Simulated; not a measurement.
# GaSb (model cell, started as rocksalt type): phonons and vibrational spectra

Aim: the phonons of GaSb (model cell, started as rocksalt type) at a cell relaxed beforehand at this level. After the zone centre comes a 4×4×4 q mesh on a 12×12×12 k mesh.

Program: an electronic-structure code. Level of theory: DFT LDA, scalar-relativistic, plane waves, PAW; PAW set soft_1. Results are calculated unless marked as measured.

The structure was built from a prototype and need not be the compound's stable phase.

### 1. The structure

It takes space group Fm-3m (No. 225, cubic). The conventional cell has a = 5.646 Å, b = 5.646 Å, c = 5.646 Å, α = 90.00°, β = 90.00°, γ = 90.00°. Nearest to Ga lie 6 Sb at 2.82 Å. Sb has 6 Ga at 2.82 Å nearest. Farther neighbours are not listed.

### 2. Modes at Γ

The cell comes from relaxations at this level that are not shown. The zone centre comes first: it holds the modes that light can see, as far as symmetry allows. No field response is asked, since the mesh shows no gap.

File input.yaml:

```yaml
crystal:
  lattice:
    - [0.0, 2.8229382113, 2.8229382113]
    - [2.8229382113, 0.0, 2.8229382113]
    - [2.8229382113, 2.8229382113, 0.0]
  atoms:
    - { symbol: Ga, position: [0.0, 0.0, 0.0] }
    - { symbol: Sb, position: [0.5, 0.5, 0.5] }
kpoints:
  mp_grid: { grid: [12, 12, 12] }
hamiltonian:
  xc: lda
  pseudopotentials: { kind: paw, paw: { folder: soft_1 }, xc_functional: pbe }
scf:
  occupations: { method: methfessel_paxton, width: 0.2 }
output:
  eigenvalues: true
phonons:
  method: dfpt
```

Command:

```bash
dft run input.yaml --threads 4 --pin off --max-ram 10240MiB --backend cpu --events-out ev --progress --plain --runs-dir out
```

Numbers of over 12 decimals in the logs are rounded to 6 here.

The log of the run:

```text
Engine: dft, x86_64-unknown-linux-gnu
Pseudopotentials: kind: paw
Pseudopotential: Ga, paw, valence charge 13, recommended cutoff 420 eV (normal), soft_1/Ga.paw
Pseudopotential: Sb, paw, valence charge 15, recommended cutoff 420 eV (normal), soft_1/Sb.paw
Functional definition: SPW92
  exchange = slater_x
  correlation = pw_c
Crystal: 2 atoms, lattice volume = 44.992 Å³
Basis set: ecut = 420 eV, 893 PW (Γ), exchange–correlation on 54×54×54 points (8 copies of the dense FFT grid, shifted against one another)
Bands: 18, of which v1, the nominal top of the filled ones, is band 14 counted from 1 (13 counted from 0)
Symmetry: 48 space group operations
k-points: 163 of 1728 (irreducible under 8 space group operations, time reversal used)
Non-local potential: Ga, projectors of the file, l = 0: 2, l = 1: 2, l = 2: 3, l = 3: 1
Non-local potential: Sb, projectors of the file, l = 0: 2, l = 1: 2, l = 2: 2, l = 3: 1
PAW form: soft (Blöchl's): semilocal exchange-correlation on the pseudo side does not see the compensation charge
PAW frozen core: Ga, regenerated for the run's functional, and the local potential with it (the file was generated under x = pbe(κ = 0.804, μ = 0.219515), c = pbe(β = 0.066725))
PAW frozen core: Sb, regenerated for the run's functional, and the local potential with it (the file was generated under x = pbe(κ = 0.804, μ = 0.219515), c = pbe(β = 0.066725))
PAW one-centre angular grid: Ga, 590 points (default); XC on 64 Gauss nodes
PAW one-centre angular grid: Sb, 590 points (default); XC on 64 Gauss nodes
Initial density: superposition of atomic densities (chi_scale 0.1, normalization cell, long waves kept (reshape's long-wave potential 0.00 eV rms))
Initial wavefunctions: pseudopotential atomic-orbital guess
Functional: x = slater, c = lda
SCF iter   1: F=—  HF=-10042.864884 eV  |F-HF|=—  |Δ(HF+E_count)|=         —  Δρ=2.36e-2  dr2=1.89e-1  ethr=3.10e-3  ⟨swp⟩=5.3  Hψ=14229  notcnv=0
preconditioner: auto → Kerker (q_TF=auto, 2.521 Å⁻¹)  [metal: Δε(μ)=0.027 eV  Ē_g=21.228 eV  σ=0.200 eV  W_gap=0.12  n_scr=14 (ndim 8)  ℏωp=29.3 eV  f_vac=0.000  D(μ)=1.36/eV (n_scr^D=14)]
SCF iter   2: F=—  HF=-10042.825921 eV  |F-HF|=—  |Δ(HF+E_count)|=   3.90e-2  S|Δr|=    0.00e0  Δρ=1.43e-2  dr2=6.58e-2  ethr=6.77e-4  ⟨swp⟩=2.3  Hψ=5893  notcnv=0
SCF iter   3: F=—  HF=-10042.810338 eV  |F-HF|=—  |Δ(HF+E_count)|=   1.56e-2  S|Δr|=    0.00e0  Δρ=2.32e-3  dr2=2.81e-3  ethr=2.35e-4  ⟨swp⟩=2.3  Hψ=3935  notcnv=0
SCF iter   4: F=—  HF=-10042.810218 eV  |F-HF|=—  |Δ(HF+E_count)|=   1.20e-4  S|Δr|=    0.00e0  Δρ=7.29e-4  dr2=2.83e-4  ethr=1.00e-5  ⟨swp⟩=2.1  Hψ=4837  notcnv=0
SCF iter   5: F=—  HF=-10042.810368 eV  |F-HF|=—  |Δ(HF+E_count)|=   1.50e-4  S|Δr|=    0.00e0  Δρ=6.42e-4  dr2=1.16e-4  ethr=1.01e-6  ⟨swp⟩=2.0  Hψ=4420  notcnv=0
SCF iter   6: F=—  HF=-10042.810232 eV  |F-HF|=—  |Δ(HF+E_count)|=   1.35e-4  S|Δr|=    0.00e0  Δρ=1.56e-4  dr2=8.30e-6  ethr=4.13e-7  ⟨swp⟩=2.0  Hψ=4234  notcnv=0
SCF iter   7: F=—  HF=-10042.810238 eV  |F-HF|=—  |Δ(HF+E_count)|=   6.05e-6  S|Δr|=    0.00e0  Δρ=5.11e-5  dr2=1.79e-6  ethr=2.96e-8  ⟨swp⟩=2.0  Hψ=5038  notcnv=0
SCF iter   8: F=—  HF=-10042.810240 eV  |F-HF|=—  |Δ(HF+E_count)|=   1.69e-6  S|Δr|=    0.00e0  Δρ=7.99e-6  dr2=3.26e-8  ethr=6.39e-9  ⟨swp⟩=2.0  Hψ=5227  notcnv=0
SCF iter   9: F=—  HF=-10042.810240 eV  |F-HF|=—  |Δ(HF+E_count)|=   3.27e-9  S|Δr|=    0.00e0  Δρ=1.63e-6  dr2=1.80e-9  ethr=1.16e-10  ⟨swp⟩=2.0  Hψ=5241  notcnv=0
SCF iter  10: F=—  HF=-10042.810240 eV  |F-HF|=—  |Δ(HF+E_count)|=  4.73e-10  S|Δr|=    0.00e0  Δρ=3.14e-7  dr2=3.15e-11  ethr=6.43e-12  ⟨swp⟩=2.0  Hψ=4422  notcnv=0
SCF iter  11: F=-10042.810240 eV  HF=-10042.810240 eV  |F-HF|=3.64e-12  |Δ(HF+E_count)|=  7.28e-12  S|Δr|=    0.00e0  Δρ=3.75e-8  dr2=4.26e-13  ethr=1.00e-12  ⟨swp⟩=6.0  Hψ=13423  notcnv=0
SCF 1 converged in 11 iterations: F = -10042.810240 eV  dr2 = 4.26e-13
  greatest PAW one-centre occupation: 0.996 electrons in one spin orbital (limit 2), on the Sb atom at site 1 (counted from 0), in its partial waves of l = 2
DFPT response loops at Γ: preconditioner auto → Kerker (q_TF=auto, 2.521 Å⁻¹) (partly filled bands, converged f_vac=0.000); β = 1.00, the filter's whole step (`scf.mixing.beta` (0.50) is not read by the response loops under this deck's `scf.mixing.preconditioner`; to damp them name `kerker` or `kerker_dos`, under which they read `scf.mixing.beta`, and type it under 1.00, their step now; both keys bind the ground state too); Broyden in place of MSR1
SCF converged after 11 iterations
Stability not checked: this state was not tested for a lower state beside it, because cold or Methfessel-Paxton smearing, or corrected tetrahedra, fill the levels in a way that the test cannot read (fill_not_monotonic; see scf.lower_state_search)
Free energy (F): -10042.810240 eV
Harris-Foulkes:  -10042.810240 eV  (|F-HF|=3.64e-12)
Internal energy: -10042.809418 eV  (E = F + TS)
E sigma→0 (E₀):  -10042.810035 eV
Entropy (-TS):   -0.000822 eV (-0.411 meV/atom)
Fermi energy:    10.667603 eV
--- Per-component energies (eV) ---
  E_band       = -179.044199
  E_kinetic    = 277.513500
  E_local      = -2769.835869  (includes V_loc(G=0)·N_el)
  E_nonlocal   = 300.012279
  E_hartree    = 1462.579686
  E_xc         = -162.899968
  E_vxc        = -149.241176  (∫ρ·V_xc dr)
  E_paw        = -6306.865360  (= ΣΔE_a)
  E_vpaw       = -762.652219  (= ΣTr[D̂ρ^β])
  E_aug_tail   = -0.000060  (compensation charges beyond the density's cutoff)
  E_ewald      = -2845.600917
  E_core_change = 2.287292  (= ΣΔE_core)
  E_smearing   = -0.000822  (= −TS)
  E_closure    = -0.000000  (closes the sum)
  Σ components = -10042.810240   (vs F -10042.810240, Δ=0.00e0)
--- Band table (eV; the first three rows and the last of 163) ---
  k-point 0: bands = [... 10 lower, -1.7380, 10.7897, 10.7897, 10.7897, 10.8681, 17.0486, 17.0486, 17.0486]
  k-point 1: bands = [... 10 lower, -1.6446, 9.3150, 10.7856, 10.7856, 12.0806, 16.5070, 16.5070, 16.6517]
  k-point 2: bands = [... 10 lower, -1.3657, 7.7154, 10.7885, 10.7885, 12.8535, 15.5076, 15.5076, 15.9656]
  k-point 162: bands = [... 10 lower, 1.9221, 4.5904, 6.2963, 6.2963, 12.9697, 14.0757, 17.5482, 17.5482]
--- Phonons (Γ-DFPT): 2 representative perturbations + reference, on 163 of 1728 k-points (Σ response iterations 6) ---
  k mesh reduced under 8 symmetry operations, with k and −k counted as one. Each operation leaves every solved perturbation unchanged. A smaller set is not used because it would not reduce the number of displacements times k-points to solve
  ASR residual: 4.778e-5 → 0.000e0 eV/Å²; symmetrization residual: 2.159e-5 eV/Å²
  ASR residual per site (eV/Å²): 4.78e-5 2.61e-5
  Γ frequencies (cm⁻¹): 0.00 0.00 0.00 121.49 121.49 121.49
  non-analytic LO–TO correction: not included (Born effective charges unavailable; polar crystals: no LO–TO splitting at Γ)
```

Wall time 7.5 s (4 threads of Intel Xeon Platinum 8375C at 2.90GHz (Ice Lake), shared host); peak memory 0.92 GiB; 26 s of CPU time.

Numbers from this step:

- volume per atom: 22.50 Å³
- gap on the k-mesh: 0 eV
- sum-rule residual before enforcement: 4.78e-5 eV/Å²
- point group: m-3m
- highest optical mode at the zone centre (no LO-TO term): 121.5 cm⁻¹
- lowest optical zone-centre mode: 121.5 cm⁻¹

Patterns of degenerate modes are one choice out of their space. Modes at Γ, with each element's share of the kinetic energy:

```tsv
mode	frequency (cm⁻¹)	symmetry	Ga %	Sb %
1	0.0	acoustic	36	64
2	0.0	acoustic	36	64
3	0.0	acoustic	36	64
4	121.5	T1u	64	36
5	121.5	T1u	64	36
6	121.5	T1u	64	36
```

Displacements in mode 6 (121.5 cm⁻¹), the largest set to 1:
```
Ga1  0.00  0.51  1.00
Sb2  0.00 -0.29 -0.57
```

Before it was imposed, the acoustic sum rule was missed by 4.8e-5 eV/Å². Small misses are needed for a sound result but don't prove that mesh and cutoff are converged. The lowest optical mode is real, 121 cm⁻¹.

### 3. The dispersion

Stability and thermal properties need the whole zone. Linear response on a 4×4×4 q mesh gives force constants as far as a supercell of that size would.

Changes to input.yaml since step 2:

```diff
@@ -19 +19,8 @@
   method: dfpt
+  qmesh: [4, 4, 4]
+  temperatures: { t_max: 1000, t_step: 50 }
+  qpath:
+    path:
+      - [[0.0, 0.0, 0.0], [0.5, 0.0, 0.5], [0.625, 0.25, 0.625]]
+      - [[0.375, 0.375, 0.75], [0.0, 0.0, 0.0], [0.5, 0.5, 0.5], [0.5, 0.25, 0.75], [0.5, 0.0, 0.5]]
+    npoints: 10
```

The log of the run:

```text
[...]
Crystal: 2 atoms, lattice volume = 44.992 Å³
Basis set: ecut = 420 eV, 893 PW (Γ), exchange–correlation on 54×54×54 points (8 copies of the dense FFT grid, shifted against one another)
Bands: 18, of which v1, the nominal top of the filled ones, is band 14 counted from 1 (13 counted from 0)
Symmetry: 48 space group operations
k-points: 72 of 1728
[...]
SCF iter   1: F=—  HF=-10042.864805 eV  |F-HF|=—  |Δ(HF+E_count)|=         —  Δρ=2.36e-2  dr2=1.89e-1  ethr=3.10e-3  ⟨swp⟩=5.2  Hψ=6318  notcnv=0
[...]
SCF iter  11: F=-10042.810240 eV  HF=-10042.810240 eV  |F-HF|=1.82e-12  |Δ(HF+E_count)|=  9.09e-12  S|Δr|=    0.00e0  Δρ=3.63e-8  dr2=4.04e-13  ethr=1.00e-12  ⟨swp⟩=6.0  Hψ=5867  notcnv=0
SCF 1 converged in 11 iterations: F = -10042.810240 eV  dr2 = 4.04e-13
[...]
iter 1 solved again at ethr=2.14e-7 eV; its pass at ethr=3.10e-3 eV (dr2=5.99e-5 eV) is discarded
SCF iter   1: F=—  HF=-10042.810238 eV  |F-HF|=—  |Δ(HF+E_count)|=         —  Δρ=7.69e-7  dr2=2.47e-10  ethr=2.14e-7  ⟨swp⟩=3.2  Hψ=10008  notcnv=0
eigensolver tolerance schedule: the retry pair's looser diagonalisation over-reported the residual by 242242.63 of it (diagonalisation noise at an unbounded share of the residual, at the tolerance the schedule requests for it); recorded, not acted on — ethr = c·dr2/N_el stays at c = 1.0e-1
[...]
SCF iter   2: F=—  HF=-10042.810240 eV  |F-HF|=—  |Δ(HF+E_count)|=   1.90e-6  S|Δr|=    0.00e0  Δρ=3.82e-7  dr2=3.88e-11  ethr=1.00e-12  ⟨swp⟩=4.1  Hψ=3852  notcnv=0
[...]
SCF iter   4: F=-10042.810240 eV  HF=-10042.810240 eV  |F-HF|=7.28e-12  |Δ(HF+E_count)|=  1.82e-12  S|Δr|=    0.00e0  Δρ=1.59e-7  dr2=9.72e-12  ethr=1.00e-12  ⟨swp⟩=2.0  Hψ=2582  notcnv=0
SCF 2 converged in 4 iterations: F = -10042.810240 eV  dr2 = 9.72e-12
phonons: the bands overlap, so this run is a metal and interpolates without the dipole-dipole term. If the crystal is really an insulator or semiconductor, its LO-TO splitting is missing
NSCF: frozen V_eff on 72 k-points
[...]
DFPT response loops at q = (0, 0, 0) (fractional): preconditioner auto → Kerker (q_TF=auto, 2.521 Å⁻¹) (partly filled bands, converged f_vac=0.000); β = 1.00, the filter's whole step (`scf.mixing.beta` (0.50) is not read by the response loops under this deck's `scf.mixing.preconditioner`; to damp them name `kerker` or `kerker_dos`, under which they read `scf.mixing.beta`, and type it under 1.00, their step now; both keys bind the ground state too); Broyden in place of MSR1
[...]
SCF converged after 11 iterations
[...]
Free energy (F): -10042.810240 eV
[...]
Internal energy: -10042.809418 eV  (E = F + TS)
E sigma→0 (E₀):  -10042.810035 eV
Entropy (-TS):   -0.000822 eV (-0.411 meV/atom)
Fermi energy:    10.667603 eV
[...]
--- Band table (eV; the first three rows and the last of 72) ---
  k-point 0: bands = [... 10 lower, -1.7380, 10.7897, 10.7897, 10.7897, 10.8681, 17.0486, 17.0486, 17.0486]
  k-point 1: bands = [... 10 lower, -1.6446, 9.3150, 10.7856, 10.7856, 12.0806, 16.5070, 16.5070, 16.6517]
  k-point 2: bands = [... 10 lower, -1.3657, 7.7154, 10.7885, 10.7885, 12.8535, 15.5076, 15.5076, 15.9656]
  k-point 71: bands = [... 10 lower, 1.9221, 4.5904, 6.2963, 6.2963, 12.9697, 14.0757, 17.5482, 17.5482]
--- Phonons (Γ-DFPT): 2 representative perturbations + reference (Σ response iterations 6) ---
  ASR residual: 4.796e-5 → 0.000e0 eV/Å²; symmetrization residual: 2.289e-5 eV/Å²
  ASR residual per site (eV/Å²): 4.80e-5 2.87e-5
  Γ frequencies (cm⁻¹): 0.00 0.00 0.00 121.49 121.49 121.49
--- Phonons (arbitrary-q DFPT): 8 irreducible q on the 4×4×4 mesh ---
  q = [0.0000, 0.0000, 0.0000] (star 1, of the zone-centre solve; hermiticity 1.90e-5, symmetrization 6.32e-12): -0.00 0.00 0.00 121.49 121.49 121.49
  q = [0.0000, 0.0000, 0.2500] (star 8, 2 solved perturbations on 936 of 1728 k-point pairs; hermiticity 1.08e-5, symmetrization 6.97e-12): 41.55 41.55 82.37 99.86 99.86 115.60
[...]
q = [0.0000, 0.2500, 0.2500] (star 6, 4 solved perturbations in 1608 linear systems a pass and spin channel, the states on 510 of 1728 k-point pairs; hermiticity 8.41e-6, symmetrization 7.73e-13): 18.05 18.05 82.89 125.14 131.66 131.66
[...]
sum rule: each row above includes the acoustic sum rule's correction from the zone centre's row sums; it moved no ω² by more than (0.43 cm⁻¹)²
  mesh force constants: q→R imaginary residual 7.01e-18; ASR residual 4.796e-5 → 0.000e0 eV/Å²; symmetrization residual 4.885e-15 eV/Å²
  interpolated dispersion: 62 rows × 6 modes
  density of states and harmonic sums: on the 20×20×20 q-mesh, interpolated from the force constants of a 4×4×4 supercell (no non-analytic term)
  largest difference from the sums on the solved wave vectors: F 7.92e-3 eV, S 1.15e-5 and C_V 3.62e-6 eV/K
  zero-point energy: 0.035361 eV/cell   skipped modes (ω ≤ 0): 8, of them read as no rigid motion or as one in doubt: 5 (4.500e-3 modes/cell left out, lowest -10.35 cm⁻¹)   left out of the sums: 8.12e-4 of the cell's modes: C_V's classical limit lies that fraction below 3 k_B per atom; for a crystal, a wire or a layer, F and S can be off by more, and a phonons.interpolated_qmesh denser along its periods is the remedy for the sampling
```

Run time: 3.4 min. Hardware: 4 threads; peak memory 3.7 GiB.

This step gave:

```yaml
sum_rule_residual_before_enforcement: 4.80e-5 eV/Å²
lowest_frequency_on_the_path: -10.35 cm⁻¹
highest_frequency_on_the_path_or_at_a_solved_wavevector: 152.4 cm⁻¹
lowest_mode_on_the_q_mesh_acoustic_modes_at_gamma_apart: 13.79 cm⁻¹
```

Frequencies (cm⁻¹) solved at each irreducible wavevector; negative means imaginary. Frequencies by wavevector, by row:

```tsv
q in reciprocal lattice units	star	mode 1	mode 2	mode 3	mode 4	mode 5	mode 6
0 0 0	1	0	0	0	121.5	121.5	121.5
0 0 0.25	8	41.5	41.5	82.4	99.9	99.9	115.6
0 0 -0.5	4	77.4	77.4	109.7	113.7	113.7	138.9
0 0.25 0.25	6	18.1	18.1	82.9	125.1	131.7	131.7
0 0.25 -0.5	24	51.8	76.2	76.7	124	131.2	146
0 0.25 -0.25	12	44.9	58.1	101.1	116.8	129.8	130.1
0 -0.5 -0.5	3	13.8	13.8	52	141.2	141.2	148.2
0.25 -0.5 -0.25	6	47.9	47.9	94.7	125.9	139.1	139.1
```

Interpolated from a 4×4×4 q mesh. The phonon branches at the labelled points (cm⁻¹):

```tsv
point	branch 1	branch 2	branch 3	branch 4	branch 5	branch 6
Γ	0	0	0	122	122	122
halfway	18	18	83	125	132	132
X	14	14	52	141	141	148
halfway	33	46	52	135	137	151
U	50	54	81	124	130	152
jump to K	50	54	81	124	130	152
halfway	39	46	89	107	116	122
Γ	0	0	0	122	122	122
halfway	42	42	82	100	100	116
L	77	77	110	114	114	139
halfway	62	74	91	123	136	137
W	48	48	95	126	139	139
halfway	30	51	67	132	133	150
X	14	14	52	141	141	148
```

The phonon branches as a text plot (rows in cm⁻¹):

```
    149 |           ********                                *****
    142 |        ******     *                    *      ****   **
    135 |       **     **    **                ** *******  *  *
    129 |      *        ********              *     *    *****
    122 |*******          ***  **    *****   *     ******
    115 |  ****              ********    ****   ****
    108 |                       * **      *    ****
    102 |                   ***  *         ****    *
     95 |       *          *   *             *      ***  ***
     88 |        *              *                      **
     81 |      *  **      *                 *     ***       *
     74 |                *       *              **** **      *
     68 |    **                            *   *    ** *
     61 |           *   *  ****   **          *       ***
     54 |            **** *    *          *  *          *   *****
     47 |   *          * ****** *                        ***
     40 |               *      **   *       *               *
     34 |  *           *         *       *                   * *
     27 |                         **       *                  *
     20 |  *****      *           ****  * *                    **
     13 | *         **                                          *
      7 | *     *                   **   *
      0 |*                            ***
     -7 |        ***                 *
         Γ           X  U|K            Γ         L        W     X
```

(Part 1 of 2 ends here.)

[Logs are printed without paths, hosts, clocks, repeated set-up lines and the standing remarks that a program may print on its own settings, such as how far it seeks lower states.]

[Hosts, paths, dates, database ids (printed as entryN), source tags and the programs' standing remarks are cut or masked in the printed files.]
